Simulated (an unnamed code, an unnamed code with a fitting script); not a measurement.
# AlN (F-43m): converging an RPA energy, part 2 of 4

Wanted: convergence and cost of the RPA correlation energy of AlN (F-43m).

unnamed code; EXX+RPA on LDA, plane waves, norm-conserving pseudopotentials.

So far. Step 7 (Response cutoff, 4×4×4 mesh, cutoffs to 240 eV, 184 …): Extrapolated from these cutoffs, the correlation energy is -6.73 eV per atom (fit error 0.01); such a limit moves with the range of cutoffs. Step 8 (Bands, 4×4×4 mesh, cutoffs to 160 eV, 12 empty bands): Extrapolated from these cutoffs, the correlation energy is -6.57 eV per atom (fit error 0.04); such a limit moves with the range of cutoffs.

## Step 9: Bands, 4×4×4 mesh, cutoffs to 160 eV, 12 empty bands, volume +5 %

input.yaml

```yaml
crystal:
  lattice:
    - [0.0, 2.2198030977, 2.2198030977]
    - [2.2198030977, 0.0, 2.2198030977]
    - [2.2198030977, 2.2198030977, 0.0]
  atoms:
    - { symbol: Al, position: [0.0, 0.0, 0.0] }
    - { symbol: "N", position: [0.25, 0.25, 0.25] }
kpoints:
  mp_grid: { grid: [4, 4, 4] }
hamiltonian:
  xc: lda
  pseudopotentials: { kind: nc, xc_functional: pbe }
scf:
  occupations: { method: fixed }
  lower_state_search: "off"
  convergence: { dr2_threshold: 1.0e-09 }
output:
  rpa_energy:
    ecut_chi_ladder: [96, 112, 128, 144, 160]
    long_wavelength: optical_limit
    n_empty_bands: 12
basis:
  ecutwfc: 1240.0
  xc_grid: 3
```

Run with:

```console
dft run input.yaml --threads 8 --pin off --max-ram 18432MiB --backend cpu --events-out ev --progress --plain --runs-dir out
```

The log of the run:

```text
[...]
Crystal: 2 atoms, lattice volume = 21.876 Å³
Basis set: ecut = 1240 eV, 2109 PW (Γ), exchange–correlation on 120×120×120 points (27 copies of the dense FFT grid, shifted against one another)
Bands: 8, of which v1, the nominal top of the filled ones, is band 4 counted from 1 (3 counted from 0)
Symmetry: 24 space group operations
[...]
k-points: 8 of 64 (time reversal used)
[...]
( 0.0000,  0.2500, -0.2500)    1.00074     0.204586           0.187702   0.118919
    ( 0.0000,  0.2500,  0.5000)    1.17347     0.258013           0.231867   0.157658
    ( 0.0000,  0.0000,  0.5000)    1.22565     0.270028           0.240980   0.167300
    ( 0.0000,  0.5000,  0.5000)    1.41526     0.330683           0.284857   0.215696
  core–valence xc dropped  : E_EXX =      -316.446423 eV   E_EXX+RPA =      -329.647114 eV
  core–valence xc semilocal: E_EXX =      -451.955546 eV   E_EXX+RPA =      -465.156237 eV
[key lines of the parts left out:]
SCF converged after 7 iterations
Free energy (F): -459.816745 eV
Fermi energy:    6.238180 eV
```

Elapsed: 1.7 s, on 8 threads of Arm Neoverse V1, shared host; peak memory 0.31 GiB; 9 s of CPU time.

This step gave:

* exact exchange energy: -84.2320 eV
* RPA correlation energy: -13.20 eV

Extrapolated from these cutoffs, the correlation energy is -6.60 eV per atom (fit error 0.03); such a limit moves with the range of cutoffs.

## Step 10: Bands, 4×4×4 mesh, cutoffs to 160 eV, 28 empty bands

input.yaml, the sections that differ from step 9:

```yaml
crystal:
  lattice:
    - [0.0, 2.18399356, 2.18399356]
    - [2.18399356, 0.0, 2.18399356]
    - [2.18399356, 2.18399356, 0.0]
  atoms:
    - { symbol: Al, position: [0.0, 0.0, 0.0] }
    - { symbol: "N", position: [0.25, 0.25, 0.25] }
output:
  rpa_energy:
    ecut_chi_ladder: [96, 112, 128, 144, 160]
    long_wavelength: optical_limit
    n_empty_bands: 28
# kpoints, hamiltonian, scf, basis: as in step 9
```

The log of the run:

```text
[...]
Crystal: 2 atoms, lattice volume = 20.835 Å³
Basis set: ecut = 1240 eV, 2085 PW (Γ), exchange–correlation on 108×108×108 points (27 copies of the dense FFT grid, shifted against one another)
Bands: 8, of which v1, the nominal top of the filled ones, is band 4 counted from 1 (3 counted from 0)
Symmetry: 24 space group operations
[...]
k-points: 8 of 64 (time reversal used)
[...]
( 0.0000,  0.2500, -0.2500)    1.01715     0.205011           0.200256   0.119972
    ( 0.0000,  0.2500,  0.5000)    1.19271     0.258621           0.251724   0.159042
    ( 0.0000,  0.0000,  0.5000)    1.24574     0.270933           0.263171   0.168837
    ( 0.0000,  0.5000,  0.5000)    1.43846     0.331536           0.320590   0.217580
  core–valence xc dropped  : E_EXX =      -316.421022 eV   E_EXX+RPA =      -329.455617 eV
  core–valence xc semilocal: E_EXX =      -452.064467 eV   E_EXX+RPA =      -465.099062 eV
[key lines of the parts left out:]
SCF converged after 7 iterations
Free energy (F): -459.865858 eV
Fermi energy:    6.735213 eV
```

The job ended after 1.9 s (8 threads; peak memory 0.35 GiB).

Numbers from this step:

```yaml
exact_exchange_energy: -85.0861 eV
rpa_correlation_energy: -13.03 eV
```

Extrapolated from these cutoffs, the correlation energy is -6.52 eV per atom (fit error 0.04); such a limit moves with the range of cutoffs.

## Step 11: Bands, 4×4×4 mesh, cutoffs to 160 eV, 30 empty bands, volume +5 %

input.yaml, the sections that differ from step 10:

```yaml
crystal:
  lattice:
    - [0.0, 2.2198030977, 2.2198030977]
    - [2.2198030977, 0.0, 2.2198030977]
    - [2.2198030977, 2.2198030977, 0.0]
  atoms:
    - { symbol: Al, position: [0.0, 0.0, 0.0] }
    - { symbol: "N", position: [0.25, 0.25, 0.25] }
output:
  rpa_energy:
    ecut_chi_ladder: [96, 112, 128, 144, 160]
    long_wavelength: optical_limit
    n_empty_bands: 30
# kpoints, hamiltonian, scf, basis: as in step 10
```

The log of the run:

```text
[...]
Crystal: 2 atoms, lattice volume = 21.876 Å³
Basis set: ecut = 1240 eV, 2109 PW (Γ), exchange–correlation on 120×120×120 points (27 copies of the dense FFT grid, shifted against one another)
Bands: 8, of which v1, the nominal top of the filled ones, is band 4 counted from 1 (3 counted from 0)
Symmetry: 24 space group operations
[...]
k-points: 8 of 64 (time reversal used)
[...]
( 0.0000,  0.2500, -0.2500)    1.00074     0.204586           0.200221   0.119051
    ( 0.0000,  0.2500,  0.5000)    1.17347     0.258013           0.251679   0.157838
    ( 0.0000,  0.0000,  0.5000)    1.22565     0.270028           0.262903   0.167494
    ( 0.0000,  0.5000,  0.5000)    1.41526     0.330683           0.320627   0.215967
  core–valence xc dropped  : E_EXX =      -316.446423 eV   E_EXX+RPA =      -329.546042 eV
  core–valence xc semilocal: E_EXX =      -451.955546 eV   E_EXX+RPA =      -465.055164 eV
[key lines of the parts left out:]
SCF converged after 7 iterations
Free energy (F): -459.816745 eV
Fermi energy:    6.238180 eV
```

Elapsed: 1.9 s, on 8 threads; peak memory 0.36 GiB.

This step gave:

* exact exchange energy: -84.2320 eV
* RPA correlation energy: -13.10 eV

Extrapolated from these cutoffs, the correlation energy is -6.55 eV per atom (fit error 0.03); such a limit moves with the range of cutoffs.

## Step 12: k mesh, 3×3×3 mesh, cutoffs to 160 eV, 95 empty bands

input.yaml, the sections that differ from step 11:

```yaml
crystal:
  lattice:
    - [0.0, 2.18399356, 2.18399356]
    - [2.18399356, 0.0, 2.18399356]
    - [2.18399356, 2.18399356, 0.0]
  atoms:
    - { symbol: Al, position: [0.0, 0.0, 0.0] }
    - { symbol: "N", position: [0.25, 0.25, 0.25] }
kpoints:
  mp_grid: { grid: [3, 3, 3] }
output:
  rpa_energy:
    ecut_chi_ladder: [96, 112, 128, 144, 160]
    long_wavelength: optical_limit
    n_empty_bands: 95
# hamiltonian, scf, basis: as in step 11
```

The log of the run:

```text
[...]
Crystal: 2 atoms, lattice volume = 20.835 Å³
Basis set: ecut = 1240 eV, 2085 PW (Γ), exchange–correlation on 108×108×108 points (27 copies of the dense FFT grid, shifted against one another)
Bands: 8, of which v1, the nominal top of the filled ones, is band 4 counted from 1 (3 counted from 0)
Symmetry: 24 space group operations
[...]
k-points: 4 of 27 (time reversal used)
[...]
E_c(E_cut→∞)            =       -13.087744 ± 0.057084 eV  (E_cut^-3/2 fit over 5 rungs)
[...]
( 0.0000,  0.0000,  0.3333)    0.83050     0.145123           0.144696   0.081619
    ( 0.0000,  0.3333,  0.3333)    0.95897     0.184601           0.184028   0.107440
    ( 0.0000,  0.3333, -0.3333)    1.35620     0.309712           0.308485   0.198608
  core–valence xc dropped  : E_EXX =      -316.315819 eV   E_EXX+RPA =      -329.403564 eV
  core–valence xc semilocal: E_EXX =      -451.960299 eV   E_EXX+RPA =      -465.048043 eV
[key lines of the parts left out:]
SCF converged after 8 iterations
Free energy (F): -459.690587 eV
Fermi energy:    6.829650 eV
```

The job ended after 1.6 s (8 threads; peak memory 0.45 GiB).

This step gave:

```
exact exchange energy  : -85.3170 eV
RPA correlation energy : -13.09 eV
```

Extrapolated from these cutoffs, the correlation energy is -6.54 eV per atom (fit error 0.03); such a limit moves with the range of cutoffs.

## Step 13: k mesh, 3×3×3 mesh, cutoffs to 160 eV, 100 empty bands, volume +5 %

input.yaml, the sections that differ from step 12:

```yaml
crystal:
  lattice:
    - [0.0, 2.2198030977, 2.2198030977]
    - [2.2198030977, 0.0, 2.2198030977]
    - [2.2198030977, 2.2198030977, 0.0]
  atoms:
    - { symbol: Al, position: [0.0, 0.0, 0.0] }
    - { symbol: "N", position: [0.25, 0.25, 0.25] }
output:
  rpa_energy:
    ecut_chi_ladder: [96, 112, 128, 144, 160]
    long_wavelength: optical_limit
    n_empty_bands: 100
# kpoints, hamiltonian, scf, basis: as in step 12
```

The log of the run:

```text
[...]
Crystal: 2 atoms, lattice volume = 21.876 Å³
Basis set: ecut = 1240 eV, 2109 PW (Γ), exchange–correlation on 120×120×120 points (27 copies of the dense FFT grid, shifted against one another)
Bands: 8, of which v1, the nominal top of the filled ones, is band 4 counted from 1 (3 counted from 0)
Symmetry: 24 space group operations
[...]
k-points: 4 of 27 (time reversal used)
[...]
E_c(E_cut→∞)            =       -13.103189 ± 0.071198 eV  (E_cut^-3/2 fit over 5 rungs)
[...]
( 0.0000,  0.0000,  0.3333)    0.81710     0.144807           0.144404   0.080982
    ( 0.0000,  0.3333,  0.3333)    0.94350     0.184306           0.183767   0.106627
    ( 0.0000,  0.3333, -0.3333)    1.33432     0.308828           0.307672   0.197096
  core–valence xc dropped  : E_EXX =      -316.344788 eV   E_EXX+RPA =      -329.447977 eV
  core–valence xc semilocal: E_EXX =      -451.854330 eV   E_EXX+RPA =      -464.957519 eV
[key lines of the parts left out:]
SCF converged after 7 iterations
Free energy (F): -459.643724 eV
Fermi energy:    6.332935 eV
```

It took 1.6 s on 8 threads; peak memory 0.47 GiB.

This step gave:

| Quantity | Value |
| --- | --- |
| exact exchange energy | -84.4635 eV |
| RPA correlation energy | -13.10 eV |

Extrapolated from these cutoffs, the correlation energy is -6.55 eV per atom (fit error 0.04); such a limit moves with the range of cutoffs.

## Step 14: k mesh, 5×5×5 mesh, cutoffs to 160 eV, 95 empty bands

input.yaml, the sections that differ from step 13:

```yaml
crystal:
  lattice:
    - [0.0, 2.18399356, 2.18399356]
    - [2.18399356, 0.0, 2.18399356]
    - [2.18399356, 2.18399356, 0.0]
  atoms:
    - { symbol: Al, position: [0.0, 0.0, 0.0] }
    - { symbol: "N", position: [0.25, 0.25, 0.25] }
kpoints:
  mp_grid: { grid: [5, 5, 5] }
output:
  rpa_energy:
    ecut_chi_ladder: [96, 112, 128, 144, 160]
    long_wavelength: optical_limit
    n_empty_bands: 95
# hamiltonian, scf, basis: as in step 13
```

The log of the run:

```text
[...]
Crystal: 2 atoms, lattice volume = 20.835 Å³
Basis set: ecut = 1240 eV, 2085 PW (Γ), exchange–correlation on 108×108×108 points (27 copies of the dense FFT grid, shifted against one another)
Bands: 8, of which v1, the nominal top of the filled ones, is band 4 counted from 1 (3 counted from 0)
Symmetry: 24 space group operations
[...]
k-points: 10 of 125 (time reversal used)
[...]
( 0.0000,  0.2000, -0.2000)    0.81372     0.144314           0.143903   0.079613
    ( 0.0000,  0.2000,  0.4000)    0.95417     0.185862           0.185288   0.106869
    ( 0.0000,  0.0000,  0.4000)    0.99660     0.195963           0.195328   0.114415
    ( 0.0000,  0.4000,  0.4000)    1.15077     0.245364           0.244510   0.149507
  core–valence xc dropped  : E_EXX =      -316.431699 eV   E_EXX+RPA =      -329.469752 eV
  core–valence xc semilocal: E_EXX =      -452.074680 eV   E_EXX+RPA =      -465.112733 eV
[key lines of the parts left out:]
SCF converged after 7 iterations
Free energy (F): -459.898017 eV
Fermi energy:    6.711081 eV
```

It took 6.5 s on 8 threads; peak memory 0.66 GiB; 42 s of CPU time.

This step gave:

```
exact exchange energy  : -85.0235 eV
RPA correlation energy : -13.04 eV
```

Extrapolated from these cutoffs, the correlation energy is -6.52 eV per atom (fit error 0.03); such a limit moves with the range of cutoffs.

## Step 15: k mesh, 5×5×5 mesh, cutoffs to 160 eV, 100 empty bands, volume +5 %

input.yaml, the sections that differ from step 14:

```yaml
crystal:
  lattice:
    - [0.0, 2.2198030977, 2.2198030977]
    - [2.2198030977, 0.0, 2.2198030977]
    - [2.2198030977, 2.2198030977, 0.0]
  atoms:
    - { symbol: Al, position: [0.0, 0.0, 0.0] }
    - { symbol: "N", position: [0.25, 0.25, 0.25] }
output:
  rpa_energy:
    ecut_chi_ladder: [96, 112, 128, 144, 160]
    long_wavelength: optical_limit
    n_empty_bands: 100
# kpoints, hamiltonian, scf, basis: as in step 14
```

The log of the run:

```text
[...]
Crystal: 2 atoms, lattice volume = 21.876 Å³
Basis set: ecut = 1240 eV, 2109 PW (Γ), exchange–correlation on 120×120×120 points (27 copies of the dense FFT grid, shifted against one another)
Bands: 8, of which v1, the nominal top of the filled ones, is band 4 counted from 1 (3 counted from 0)
Symmetry: 24 space group operations
[...]
k-points: 10 of 125 (time reversal used)
[...]
( 0.0000,  0.2000, -0.2000)    0.80059     0.144101           0.143716   0.079002
    ( 0.0000,  0.2000,  0.4000)    0.93878     0.185535           0.184996   0.106056
    ( 0.0000,  0.0000,  0.4000)    0.98052     0.195456           0.194858   0.113522
    ( 0.0000,  0.4000,  0.4000)    1.13221     0.244885           0.244081   0.148389
  core–valence xc dropped  : E_EXX =      -316.456477 eV   E_EXX+RPA =      -329.535589 eV
  core–valence xc semilocal: E_EXX =      -451.965318 eV   E_EXX+RPA =      -465.044429 eV
[key lines of the parts left out:]
SCF converged after 7 iterations
Free energy (F): -459.848654 eV
Fermi energy:    6.213946 eV
```

It took 6.9 s on 8 threads; peak memory 0.71 GiB; 45 s of CPU time.

This step gave:

```yaml
exact_exchange_energy: -84.1692 eV
rpa_correlation_energy: -13.08 eV
```

Extrapolated from these cutoffs, the correlation energy is -6.54 eV per atom (fit error 0.03); such a limit moves with the range of cutoffs.

## Step 16: Long-wave term, 4×4×4 mesh, cutoffs to 160 eV, 95 empty bands

input.yaml, the sections that differ from step 15:

```yaml
crystal:
  lattice:
    - [0.0, 2.18399356, 2.18399356]
    - [2.18399356, 0.0, 2.18399356]
    - [2.18399356, 2.18399356, 0.0]
  atoms:
    - { symbol: Al, position: [0.0, 0.0, 0.0] }
    - { symbol: "N", position: [0.25, 0.25, 0.25] }
kpoints:
  mp_grid: { grid: [4, 4, 4] }
output:
  rpa_energy:
    ecut_chi_ladder: [96, 112, 128, 144, 160]
    long_wavelength: neglected
    n_empty_bands: 95
# hamiltonian, scf, basis: as in step 15
```

The log of the run:

```text
[...]
Crystal: 2 atoms, lattice volume = 20.835 Å³
Basis set: ecut = 1240 eV, 2085 PW (Γ), exchange–correlation on 108×108×108 points (27 copies of the dense FFT grid, shifted against one another)
Bands: 8, of which v1, the nominal top of the filled ones, is band 4 counted from 1 (3 counted from 0)
Symmetry: 24 space group operations
[...]
k-points: 8 of 64 (time reversal used)
[...]
( 0.0000,  0.5000,  0.5000)    1.43846     0.331536           0.330158   0.217629
  core–valence xc dropped  : E_EXX =      -316.566822 eV   E_EXX+RPA =      -329.500749 eV
  core–valence xc semilocal: E_EXX =      -452.210267 eV   E_EXX+RPA =      -465.144194 eV
  What `neglected` leaves out at Γ, estimated from the transfers near it (neglected_term; without a bound, in no energy above): E_x +0.141859 eV, E_c -0.052263 eV
    E_EXX+RPA with both: -329.411153 eV (core–valence xc dropped), -465.054598 eV (semilocal)
[key lines of the parts left out:]
SCF converged after 7 iterations
Free energy (F): -459.865858 eV
Fermi energy:    6.735213 eV
```

Run time: 3 s. Hardware: 8 threads; peak memory 0.65 GiB.

This step gave:

| Item | Value |
| --- | --- |
| exact exchange energy | -85.2319 eV |
| RPA correlation energy | -12.93 eV |

Extrapolated from these cutoffs, the correlation energy is -6.47 eV per atom (fit error 0.04); such a limit moves with the range of cutoffs.

## Step 17: Long-wave term, 4×4×4 mesh, cutoffs to 160 eV, 100 empty bands, volume +5 %

input.yaml, the sections that differ from step 16:

```yaml
crystal:
  lattice:
    - [0.0, 2.2198030977, 2.2198030977]
    - [2.2198030977, 0.0, 2.2198030977]
    - [2.2198030977, 2.2198030977, 0.0]
  atoms:
    - { symbol: Al, position: [0.0, 0.0, 0.0] }
    - { symbol: "N", position: [0.25, 0.25, 0.25] }
output:
  rpa_energy:
    ecut_chi_ladder: [96, 112, 128, 144, 160]
    long_wavelength: neglected
    n_empty_bands: 100
# kpoints, hamiltonian, scf, basis: as in step 16
```

The log of the run:

```text
[...]
Crystal: 2 atoms, lattice volume = 21.876 Å³
Basis set: ecut = 1240 eV, 2109 PW (Γ), exchange–correlation on 120×120×120 points (27 copies of the dense FFT grid, shifted against one another)
Bands: 8, of which v1, the nominal top of the filled ones, is band 4 counted from 1 (3 counted from 0)
Symmetry: 24 space group operations
[...]
k-points: 8 of 64 (time reversal used)
[...]
( 0.0000,  0.2500, -0.2500)    1.00074     0.204586           0.203964   0.119074
    ( 0.0000,  0.2500,  0.5000)    1.17347     0.258013           0.257136   0.157871
    ( 0.0000,  0.0000,  0.5000)    1.22565     0.270028           0.269053   0.167529
    ( 0.0000,  0.5000,  0.5000)    1.41526     0.330683           0.329359   0.216013
  core–valence xc dropped  : E_EXX =      -316.589898 eV   E_EXX+RPA =      -329.591154 eV
  core–valence xc semilocal: E_EXX =      -452.099021 eV   E_EXX+RPA =      -465.100277 eV
[...]
[key lines of the parts left out:]
SCF converged after 7 iterations
Free energy (F): -459.816745 eV
Fermi energy:    6.238180 eV
```

Wall time 3.2 s (8 threads); peak memory 0.69 GiB.

Numbers from this step:

```
exact exchange energy  : -84.3755 eV
RPA correlation energy : -13.00 eV
```

Extrapolated from these cutoffs, the correlation energy is -6.50 eV per atom (fit error 0.03); such a limit moves with the range of cutoffs.

## Step 18: Response cutoff, 4×4×4 mesh, cutoffs to 340 eV, 296 empty bands

input.yaml, the sections that differ from step 17:

```yaml
crystal:
  lattice:
    - [0.0, 2.18399356, 2.18399356]
    - [2.18399356, 0.0, 2.18399356]
    - [2.18399356, 2.18399356, 0.0]
  atoms:
    - { symbol: Al, position: [0.0, 0.0, 0.0] }
    - { symbol: "N", position: [0.25, 0.25, 0.25] }
output:
  rpa_energy:
    ecut_chi_ladder: [204, 238, 272, 306, 340]
    long_wavelength: optical_limit
    n_empty_bands: 296
# kpoints, hamiltonian, scf, basis: as in step 17
```

The log of the run:

```text
[...]
Crystal: 2 atoms, lattice volume = 20.835 Å³
Basis set: ecut = 1240 eV, 2085 PW (Γ), exchange–correlation on 108×108×108 points (27 copies of the dense FFT grid, shifted against one another)
Bands: 8, of which v1, the nominal top of the filled ones, is band 4 counted from 1 (3 counted from 0)
Symmetry: 24 space group operations
[...]
k-points: 8 of 64 (time reversal used)
[...]
( 0.0000,  0.2500, -0.2500)    1.01715     0.205011           0.204892   0.119940
    ( 0.0000,  0.2500,  0.5000)    1.19271     0.258621           0.258455   0.159008
    ( 0.0000,  0.0000,  0.5000)    1.24574     0.270933           0.270752   0.168792
    ( 0.0000,  0.5000,  0.5000)    1.43846     0.331536           0.331290   0.217515
  core–valence xc dropped  : E_EXX =      -316.421021 eV   E_EXX+RPA =      -329.935921 eV
  core–valence xc semilocal: E_EXX =      -452.064467 eV   E_EXX+RPA =      -465.579366 eV
[key lines of the parts left out:]
SCF converged after 7 iterations
Free energy (F): -459.865858 eV
Fermi energy:    6.735213 eV
```

Run time: 16 s. Hardware: 8 threads; peak memory 2.2 GiB.

This step gave:

```yaml
exact_exchange_energy: -85.0861 eV
rpa_correlation_energy: -13.51 eV
```

Extrapolated from these cutoffs, the correlation energy is -6.76 eV per atom (fit error 0.00); such a limit moves with the range of cutoffs.

(Part 2 of 4 ends here.)

[Paths, hosts, dates, memory and timing lines, banners, echoed tables and standing remarks are left out of the program output.]

[Logs are printed without paths, hosts, clocks, repeated set-up lines and the standing remarks that a program may print on its own settings, such as how far it seeks lower states.]

[Runs of the session that timed out or met a known fault of the program may be left out.]

[Hosts, paths, dates, database ids (printed as entryN), source tags and the programs' standing remarks are cut or masked in the printed files.]
